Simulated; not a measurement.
# Rh(100) / 5 layers LiF / Rh(100): current against voltage, part 2 of 2

How much leaks through the barrier in Rh(100) / 5 layers LiF / Rh(100)?

unnamed code; plane-wave DFT, PBE+D3(BJ), PAW files; relaxation of a short slab with its lowest layers held; PAW set soft_1 (the session's first sound run).

So far. Step 2 (Relaxation of a short slab): The largest force component on a free atom ends at 0.022 eV/Å, under the tolerance of 0.03, after 8 steps.

## Step 3: Current against voltage

Bulk layers are now laid under and over the relaxed middle, so that the leads repeat exactly. The density is solved on a 7×7 mesh with one point along the slab's normal, since vacuum closes the cell; the transmission takes a finer 20×20 mesh, because tunnelling weighs small parts of the zone. The current is taken at 300 K, and the energy step of 0.036 eV resolves that Fermi function; the density is filled with the wider smearing of 0.1 eV, which the coarser mesh needs. The outer part of each lead acts as a reservoir.

This step: plane-wave DFT, PBE, PAW files; density and current solved under bias between two reservoirs (Landauer), middle relaxed in a short slab, bulk layers laid on; PAW set soft_1.

System of this step: Rh(100) / 5 layers LiF / Rh(100). The cell holds 35 atoms: 25 Rh, 5 F and 5 Li. Cell: a = 2.689 Å, b = 2.689 Å, c = 71.179 Å, α = 90.0°, β = 90.0°, γ = 90.0°. It derives from LiF and Rh. Regions: left lead, 13 atoms (13 Rh); barrier, 10 atoms (5 F and 5 Li); right lead, 12 atoms (12 Rh). Vacuum lies along c.

Contents of input.yaml:

```yaml
crystal:
  lattice:
    - [2.6891977995, 0.0, 0.0]
    - [0.0, 2.6891977995, 0.0]
    - [0.0, 0.0, 71.1793906694]
  atoms:
    - { symbol: Rh, position: [0.0, 0.0, 0.0983430728] }
    - { symbol: Rh, position: [0.5, 0.5, 0.1250579686] }
    - { symbol: Rh, position: [0.0, 0.0, 0.1517728643] }
    - { symbol: Rh, position: [0.5, 0.5, 0.17848776] }
    - { symbol: Rh, position: [0.0, 0.0, 0.2052026557] }
    - { symbol: Rh, position: [0.5, 0.5, 0.2319175515] }
    - { symbol: Rh, position: [0.0, 0.0, 0.2586324472] }
    - { symbol: Rh, position: [0.5, 0.5, 0.2853473429] }
    - { symbol: Rh, position: [0.0, 0.0, 0.3120622387] }
    - { symbol: Rh, position: [0.5, 0.5, 0.3387771344] }
    - { symbol: Rh, position: [0.0, 0.0, 0.3654920301] }
    - { symbol: Rh, position: [0.5, 0.5, 0.3921987984] }
    - { symbol: Rh, position: [0.0, 0.0, 0.418213659] }
    - { symbol: F, position: [0.0, 0.0, 0.4549516254] }
    - { symbol: Li, position: [0.5, 0.5, 0.4544252719] }
    - { symbol: F, position: [0.5, 0.5, 0.4841804666] }
    - { symbol: Li, position: [0.0, 0.0, 0.4841558971] }
    - { symbol: F, position: [0.0, 0.0, 0.5133748402] }
    - { symbol: Li, position: [0.5, 0.5, 0.5132590552] }
    - { symbol: F, position: [0.5, 0.5, 0.542560298] }
    - { symbol: Li, position: [0.0, 0.0, 0.5423435481] }
    - { symbol: F, position: [0.0, 0.0, 0.5716811973] }
    - { symbol: Li, position: [0.5, 0.5, 0.5720244746] }
    - { symbol: Rh, position: [0.0, 0.0, 0.6085320456] }
    - { symbol: Rh, position: [0.5, 0.5, 0.6345079699] }
    - { symbol: Rh, position: [0.0, 0.0, 0.6612228656] }
    - { symbol: Rh, position: [0.5, 0.5, 0.6879377613] }
    - { symbol: Rh, position: [0.0, 0.0, 0.7146526571] }
    - { symbol: Rh, position: [0.5, 0.5, 0.7413675528] }
    - { symbol: Rh, position: [0.0, 0.0, 0.7680824485] }
    - { symbol: Rh, position: [0.5, 0.5, 0.7947973443] }
    - { symbol: Rh, position: [0.0, 0.0, 0.82151224] }
    - { symbol: Rh, position: [0.5, 0.5, 0.8482271357] }
    - { symbol: Rh, position: [0.0, 0.0, 0.8749420314] }
    - { symbol: Rh, position: [0.5, 0.5, 0.9016569272] }
kpoints:
  mp_grid: { grid: [7, 7, 1] }
hamiltonian:
  xc: pbe
  pseudopotentials: { kind: paw, paw: { folder: soft_1 } }
scf:
  occupations: { method: fermi_dirac, width: 0.1 }
  max_iter: 80
output:
  current_voltage:
    leads: [[4, 6], [29, 31]]
    bias: [0.25, 0.5, 1.0]
    kmesh: [20, 20]
    de: 0.036
    electrode_ends: [12, 23]
  write_potential: true
  write_density: true
  volumetric_format: npy
  elf: true
```

Launch:

```
$ dft run input.yaml --threads 4 --pin off --max-ram 15360MiB --backend cpu --events-out ev --progress --plain --runs-dir out
```

Numbers of over 12 decimals in the logs are rounded to 6 here.

Log:

```text
[...]
Crystal: 35 atoms, lattice volume = 514.754 Å³
Basis set: ecut = 420 eV, 10193 PW (Γ)
Bands: 285, of which v1, the nominal top of the filled ones, is band 238 counted from 1 (237 counted from 0)
Symmetry: 8 space group operations
[...]
k-points: 10 of 49
[...]
SCF iter   1: F=—  HF=-165166.240736 eV  |F-HF|=—  |Δ(HF+E_count)|=         —  Δρ=1.02e-1  dr2=1.92e2  ethr=3.10e-3  ⟨swp⟩=6.0  Hψ=10090  notcnv=0  defer=39
[...]
SCF iter  13: F=-165150.399872 eV  HF=-165150.399872 eV  |F-HF|=4.19e-8  |Δ(HF+E_count)|=   2.26e-8  Δρ=1.25e-6  dr2=4.81e-8  ethr=2.11e-11  ⟨swp⟩=12.1  Hψ=11742  notcnv=0
SCF 1 converged in 13 iterations: F = -165150.399872 eV  dr2 = 4.81e-8
[...]
bias +0 V, iteration  1: dr2 3.71e-2 eV, mean Fermi level 14.8938 eV
bias +0 V, iteration  2: dr2 4.93e-3 eV, mean Fermi level 14.8979 eV
bias +0 V, iteration  3: dr2 4.92e-4 eV, mean Fermi level 14.8950 eV
bias +0 V, iteration  4: dr2 1.11e-5 eV, mean Fermi level 14.8959 eV
bias +0 V, iteration  5: dr2 2.24e-6 eV, mean Fermi level 14.8965 eV
bias +0 V, iteration  6: dr2 2.33e-7 eV, mean Fermi level 14.8965 eV
bias +0 V, iteration  7: dr2 3.98e-8 eV, mean Fermi level 14.8966 eV
bias +0.25 V, iteration  1: dr2 4.52e2 eV, mean Fermi level 14.8878 eV
bias +0.25 V, iteration  2: dr2 5.14e1 eV, mean Fermi level 14.8946 eV
bias +0.25 V, iteration  3: dr2 1.26e0 eV, mean Fermi level 14.8919 eV
bias +0.25 V, iteration  4: dr2 1.65e-2 eV, mean Fermi level 14.8929 eV
bias +0.25 V, iteration  5: dr2 1.51e-4 eV, mean Fermi level 14.8929 eV
bias +0.25 V, iteration  6: dr2 2.04e-5 eV, mean Fermi level 14.8930 eV
bias +0.25 V, iteration  7: dr2 3.34e-6 eV, mean Fermi level 14.8930 eV
bias +0.25 V, iteration  8: dr2 4.98e-7 eV, mean Fermi level 14.8930 eV
bias +0.25 V, iteration  9: dr2 4.03e-8 eV, mean Fermi level 14.8930 eV
bias +0.5 V, iteration  1: dr2 2.16e-5 eV, mean Fermi level 14.8894 eV
bias +0.5 V, iteration  2: dr2 7.37e-6 eV, mean Fermi level 14.8896 eV
bias +0.5 V, iteration  3: dr2 3.82e-6 eV, mean Fermi level 14.8896 eV
bias +0.5 V, iteration  4: dr2 5.17e-7 eV, mean Fermi level 14.8896 eV
bias +0.5 V, iteration  5: dr2 8.56e-8 eV, mean Fermi level 14.8896 eV
bias +1 V, iteration  1: dr2 1.14e-4 eV, mean Fermi level 14.8824 eV
bias +1 V, iteration  2: dr2 2.93e-5 eV, mean Fermi level 14.8829 eV
bias +1 V, iteration  3: dr2 1.03e-5 eV, mean Fermi level 14.8829 eV
bias +1 V, iteration  4: dr2 2.89e-6 eV, mean Fermi level 14.8829 eV
bias +1 V, iteration  5: dr2 1.72e-6 eV, mean Fermi level 14.8829 eV
bias +1 V, iteration  6: dr2 5.39e-7 eV, mean Fermi level 14.8829 eV
bias +1 V, iteration  7: dr2 4.63e-8 eV, mean Fermi level 14.8829 eV
transmission: 383 of 3828 steps passed
transmission: 768 of 3828 steps passed
[...]
transmission: 3828 of 3828 steps passed
[...]
SCF converged after 13 iterations
Free energy (F): -165150.399872 eV
[...]
Internal energy: -165149.347093 eV  (E = F + TS)
E sigma→0 (E₀):  -165149.873483 eV
Entropy (-TS):   -1.052780 eV (-30.079 meV/atom)
Fermi energy:    14.892827 eV
[...]
--- Band table (eV; the first three rows and the last of 10) ---
  k-point 0: bands = [... 234 lower, 14.5390, 14.5678, 14.5678, 14.6348, 14.7303, 14.8425, 14.8640, 14.8986, ... 43 higher]
  k-point 1: bands = [... 234 lower, 14.2202, 14.2392, 14.2995, 14.3438, 14.3742, 14.4011, 14.4898, 14.5083, ... 43 higher]
  k-point 2: bands = [... 234 lower, 14.4116, 14.4293, 14.4402, 14.4701, 14.5132, 14.5462, 14.5469, 14.6095, ... 43 higher]
  k-point 9: bands = [... 234 lower, 15.5561, 15.5570, 15.5600, 15.5601, 15.5631, 15.5650, 15.5720, 15.5791, ... 43 higher]
--- Current–voltage curve ---
  leads      : [4, 6] from 7.00 to 27.92 and [29, 31] from 45.16 to 64.18 Å, reservoirs outside 20.31 and 52.08
  electrodes : end at 29.77 and 43.31 Å
  density    : 323 bands, filled at a thermal energy of 1.000e-1 eV; current at 300 K
  bias (V)   current (A)   every other point   every other energy   edges, levels   drop (V)   electrons moved   misfit (meV)   iterations
        +0      0.0000e0            0.0000e0             0.0000e0        0.0000e0     +0.000            0.00e0           22.0   7
     +0.25    7.6049e-12          8.6874e-12           7.7919e-12      7.8693e-10     +0.249           8.21e-4           22.2   9
      +0.5    1.3007e-11          1.2032e-11           1.2972e-11      2.9195e-10     +0.499           1.64e-3           22.4   5
        +1    1.6561e-11          1.5301e-11           1.6511e-11      1.4135e-10     +0.997           3.28e-3           22.9   7
  At 0 V the conductance is 4.4015e-11 S, 6.0864e8 S/m².
```

The job ended after 28 min (4 threads of Arm Neoverse V1, shared host; peak memory 4.3 GiB; 84 min of CPU time).

The column dr2 measures how far the density is from self-consistency, as an energy; F and HF (Harris–Foulkes) agree once it is small.

This run has no spin polarisation although its electron count is odd.

Numbers from this step:

```yaml
free_energy: -165150.3999 eV
energy_at_zero_smearing: -165149.8735 eV
fermi_energy: 14.89 eV
conductance_at_0_v: 6.09e8 S/m²
conductance_at_0_v_per_cell: 5.68e-7 G₀
current_at_0p25_v: 7.60e-12 A
voltage_drop_at_0p25_v: 0.2493 V
current_at_0p5_v: 1.30e-11 A
voltage_drop_at_0p5_v: 0.4986 V
current_at_1_v: 1.66e-11 A
voltage_drop_at_1_v: 0.9974 V
cell_area: 7.232 Å²
i_v_at_the_lowest_positive_bias_per_cell: 3.93e-7 G₀
```

Cell area 7.232 Å². Current through one cell, I against bias:

| bias (V) | current through one cell, I (pA) |
| --- | --- |
| 0.000 | 0 |
| 0.250 | 7.60 |
| 0.500 | 13.0 |
| 1.000 | 16.6 |

Curves for up to five of the biases; the window between the two Fermi levels is ±V/2. Table of transmission per spin, zone mean by energy, zero at the mean Fermi level; read off at these points:

| energy (eV) | 0 V | 0.25 V | 0.5 V | 1 V |
| --- | --- | --- | --- | --- |
| -0.792 | - | - | - | 3.1e-7 |
| -0.720 | - | - | - | 2.7e-7 |
| -0.648 | - | - | - | 2.3e-7 |
| -0.612 | - | - | - | 2.3e-7 |
| -0.540 | - | - | 2.9e-7 | 2.0e-7 |
| -0.468 | - | - | 2.8e-7 | 2.6e-7 |
| -0.396 | - | 3.8e-7 | 3.2e-7 | 2.4e-7 |
| -0.360 | - | 3.5e-7 | 2.9e-7 | 2.6e-7 |
| -0.288 | 4.3e-7 | 3.7e-7 | 3.0e-7 | 2.3e-7 |
| -0.252 | 4.7e-7 | 3.8e-7 | 3.0e-7 | 3.0e-7 |
| -0.216 | 3.8e-7 | 3.2e-7 | 3.0e-7 | 3.5e-7 |
| -0.144 | 4.9e-7 | 4.3e-7 | 3.7e-7 | 2.8e-7 |
| -0.108 | 4.2e-7 | 3.5e-7 | 3.1e-7 | 2.5e-7 |
| -0.036 | 3.8e-7 | 3.6e-7 | 3.3e-7 | 2.6e-7 |
| 0.000 | 4.6e-7 | 3.8e-7 | 3.6e-7 | 2.0e-7 |
| 0.036 | 4.5e-7 | 4.1e-7 | 3.5e-7 | 2.2e-7 |
| 0.108 | 6.2e-7 | 4.7e-7 | 3.5e-7 | 3.0e-7 |
| 0.144 | 6.4e-7 | 4.5e-7 | 4.1e-7 | 1.5e-7 |
| 0.216 | 5.1e-7 | 4.6e-7 | 2.8e-7 | 1.1e-7 |
| 0.288 | 7.8e-7 | 4.8e-7 | 2.7e-7 | 1.2e-7 |
| 0.360 | - | 3.8e-7 | 1.9e-7 | 1.5e-7 |
| 0.396 | - | 3.7e-7 | 1.5e-7 | 1.8e-7 |
| 0.468 | - | - | 1.2e-7 | 1.3e-7 |
| 0.540 | - | - | 1.4e-7 | 1.5e-7 |
| 0.612 | - | - | - | 1.7e-7 |
| 0.648 | - | - | - | 1.7e-7 |
| 0.720 | - | - | - | 1.5e-7 |
| 0.792 | - | - | - | 2.0e-7 |

The open channels of the leads at 0 V, zone mean by energy, zero at the Fermi level:

| energy (eV) | channels left | channels right |
| --- | --- | --- |
| -0.288 | 2.13 | 2.13 |
| -0.252 | 2.12 | 2.12 |
| -0.216 | 2.1 | 2.1 |
| -0.180 | 2.2 | 2.2 |
| -0.144 | 2.15 | 2.15 |
| -0.108 | 2.12 | 2.12 |
| -0.072 | 2.16 | 2.14 |
| -0.036 | 2.14 | 2.14 |
| 0.000 | 2.21 | 2.23 |
| 0.036 | 2.24 | 2.23 |
| 0.072 | 2.28 | 2.28 |
| 0.108 | 2.33 | 2.3 |
| 0.144 | 2.38 | 2.35 |
| 0.180 | 2.45 | 2.45 |
| 0.216 | 2.44 | 2.44 |
| 0.252 | 2.46 | 2.46 |
| 0.288 | 2.47 | 2.47 |

Table of Hartree potential energy less that at 0 V, planar mean by z:

| z (Å) | 0.25 V (eV) | 0.5 V (eV) | 1 V (eV) |
| --- | --- | --- | --- |
| 0.0 | -0.00245 | -0.00535 | -0.0121 |
| 2.5 | 0.0553 | 0.111 | 0.221 |
| 5.0 | 0.110 | 0.221 | 0.442 |
| 7.5 | 0.121 | 0.243 | 0.486 |
| 10.0 | 0.121 | 0.243 | 0.486 |
| 12.5 | 0.121 | 0.243 | 0.486 |
| 15.0 | 0.121 | 0.243 | 0.486 |
| 17.5 | 0.121 | 0.242 | 0.485 |
| 20.0 | 0.121 | 0.243 | 0.486 |
| 22.5 | 0.121 | 0.243 | 0.486 |
| 25.0 | 0.122 | 0.243 | 0.486 |
| 27.5 | 0.122 | 0.243 | 0.487 |
| 30.0 | 0.122 | 0.244 | 0.488 |
| 32.5 | 0.0907 | 0.181 | 0.363 |
| 35.0 | 0.0349 | 0.0698 | 0.140 |
| 37.5 | -0.0259 | -0.0517 | -0.103 |
| 40.0 | -0.0867 | -0.173 | -0.347 |
| 42.5 | -0.129 | -0.258 | -0.515 |
| 45.0 | -0.129 | -0.257 | -0.515 |
| 47.5 | -0.129 | -0.257 | -0.514 |
| 50.0 | -0.128 | -0.257 | -0.513 |
| 52.5 | -0.127 | -0.255 | -0.510 |
| 55.0 | -0.128 | -0.256 | -0.511 |
| 57.5 | -0.129 | -0.257 | -0.514 |
| 60.0 | -0.129 | -0.258 | -0.515 |
| 62.5 | -0.129 | -0.258 | -0.515 |
| 65.0 | -0.129 | -0.257 | -0.514 |
| 67.5 | -0.0871 | -0.175 | -0.354 |
| 70.0 | -0.0297 | -0.0601 | -0.122 |

Valence density in the ca plane at fractional y = 0.000, with atoms of Rh and F and Li within 0.2 Å of it. It is the smooth field of the valence electrons, not physical close to the nuclei.

Values in units of 1e0 e/Å³, 5 rows by 16 columns, each cell a mean:
```
0.5 0.2 3.7 5.9 0.3 0.3 6.0 3.7 0.4 5.0 0.4 2.1 0.3 4.8 0.8 2.0
0.3 0.3 0.7 1.0 0.3 0.3 1.0 0.7 0.1 0.5 0.1 0.1 0.1 0.5 0.1 0.1
0.3 0.3 0.3 0.4 0.3 0.3 0.4 0.3 0.1 0.1 0.1 0.1 0.1 0.1 0.1 0.1
0.4 0.3 1.4 2.2 0.3 0.3 2.2 1.4 0.2 1.2 0.2 0.2 0.1 1.2 0.3 0.2
0.7 0.2 4.9 7.9 0.3 0.3 7.9 4.9 0.6 7.7 0.5 4.0 0.4 7.4 1.2 3.7
```
Columns run along c (16.0 Å, from fractional 0.32 to 0.55 of the cell), rows up along a (2.7 Å). Atoms in or near the plane, at fractional coordinates: Rh at (0.37, 0.00), Rh at (0.42, 0.00), F at (0.45, 0.00), Li at (0.48, 0.00), F at (0.51, 0.00), Li at (0.54, 0.00).

Electrostatic potential energy in the ca plane at fractional y = 0.000, with atoms of Rh and F and Li within 0.2 Å of it. With pseudopotentials it is smooth inside the atoms' cores, unlike the true potential.

Values in eV, 5 rows by 16 columns, each cell a mean:
```
 15 -35 -26  16   9 -45 -10   9 -14  12  -7  12 -17  13  -8  13
 15   1   5  15  14  -3  11  17  15  16  13  17  15  17  13  17
 15  13  14  14  15  12  16  17  17  17  16  17  17  17  16  17
 15 -12  -6  16  13 -19   4  16   8  15   8  16   7  16   8  16
 15 -41 -32  16   7 -51 -15   5 -22   9 -15   9 -26  10 -16  11
```
Columns run along c (16.0 Å, from fractional 0.34 to 0.57 of the cell; values clipped at the 3rd and 97th percentile), rows up along a (2.7 Å). Atoms in or near the plane, at fractional coordinates: Rh at (0.37, 0.00), Rh at (0.42, 0.00), F at (0.45, 0.00), Li at (0.48, 0.00), F at (0.51, 0.00), Li at (0.54, 0.00).

ELF in the ca plane at fractional y = 0.000, with atoms of Rh and F and Li within 0.2 Å of it. It is the smooth field of the valence electrons, not physical close to the nuclei.

Ten even steps from '0' (0.15 × 1e-1) to '9' (9.48 × 1e-1), each cell a mean:
```
12257764211224677520587784048403877861187117
22235542222223455310378862001002688740010004
22222322222222233210135420000000245310000001
22222222222222222220000000000000000000000000
22222222222222222210012210000000122100000000
22224432222222344310267751000001577630000003
22246753221223676410487873025203787851044016
11367774211224777521585684069604865871299217
```
Columns run along c (16.0 Å, from fractional 0.34 to 0.57 of the cell), rows up along a (2.7 Å). Atoms in or near the plane, at fractional coordinates: Rh at (0.37, 0.00), Rh at (0.42, 0.00), F at (0.45, 0.00), Li at (0.48, 0.00), F at (0.51, 0.00), Li at (0.54, 0.00).

The biased cycles converged, and the potential of a lead differs from one period to the next by at most 23 meV, within some hundredths of an eV as wanted.

By hand: at 1 V the transmission averages 2.2e-7 per spin between −V/2 and V/2, so I ≈ G0 T V = 7.748×10⁻⁵ S × 2.2e-7 × 1 V = 1.7e-11 A, against 1.7e-11 A from the program's sum.

## Step 4: Slope of the curve

This step: plane-wave DFT, PBE, PAW files; density and current solved under bias between two reservoirs (Landauer), differences of the sweep; PAW set soft_1.

The dI/dV by differences by bias:

| bias (V) | dI/dV by differences (G0 a cell) |
| --- | --- |
| 0.125 | 3.9e-7 |
| 0.375 | 2.8e-7 |
| 0.750 | 9.2e-8 |

## Step 5: What came out

```yaml
conductance_at_0_v: 6.1e8 S/m²
current_density_at_0p25_v: 1.05e8 A/m²
current_density_at_0p5_v: 1.80e8 A/m²
current_density_at_1_v: 2.29e8 A/m²
voltage_drop_at_1_v: 0.997 V
```

**Reading.** The junction passes 2.3e8 A/m² at 1 V and has a conductance of 6.1e8 S/m² at 0 V. With 5.7e-7 G0 per surface cell the junction is in the tunnelling regime. 99.7 % of the bias falls between the cuts in the two leads at 1 V, the rest at the reservoirs. I/V changes by a factor of 0.54 from 0.25 to 1 V: the curve is sublinear. The conductance at 0 V is 1.4 times I/V at 0.25 V: the program adds narrow levels between its energy steps, which lift the value at 0 V over the thermal mean of the listed points, 4.5e-7, and weigh less under bias. The program's estimate of what unresolved edges and levels may hide is 103 times the current at worst; it passes a fifth at 0.25, 0.5 and 1 V, so those currents, and ratios taken from them, are uncertain by as much. On every other k-point the current differs by up to 14 % (at 0.25 V), so the mesh isn't converged. A semilocal functional makes the barrier's gap too small, which is expected to leave the current too high. The LiF is strained by -5.5 % in plane.

[Logs are printed without paths, hosts, clocks, repeated set-up lines and the standing remarks that a program may print on its own settings, such as how far it seeks lower states.]

[Hosts, paths, dates, database ids (printed as entryN), source tags and the programs' standing remarks are cut or masked in the printed files.]
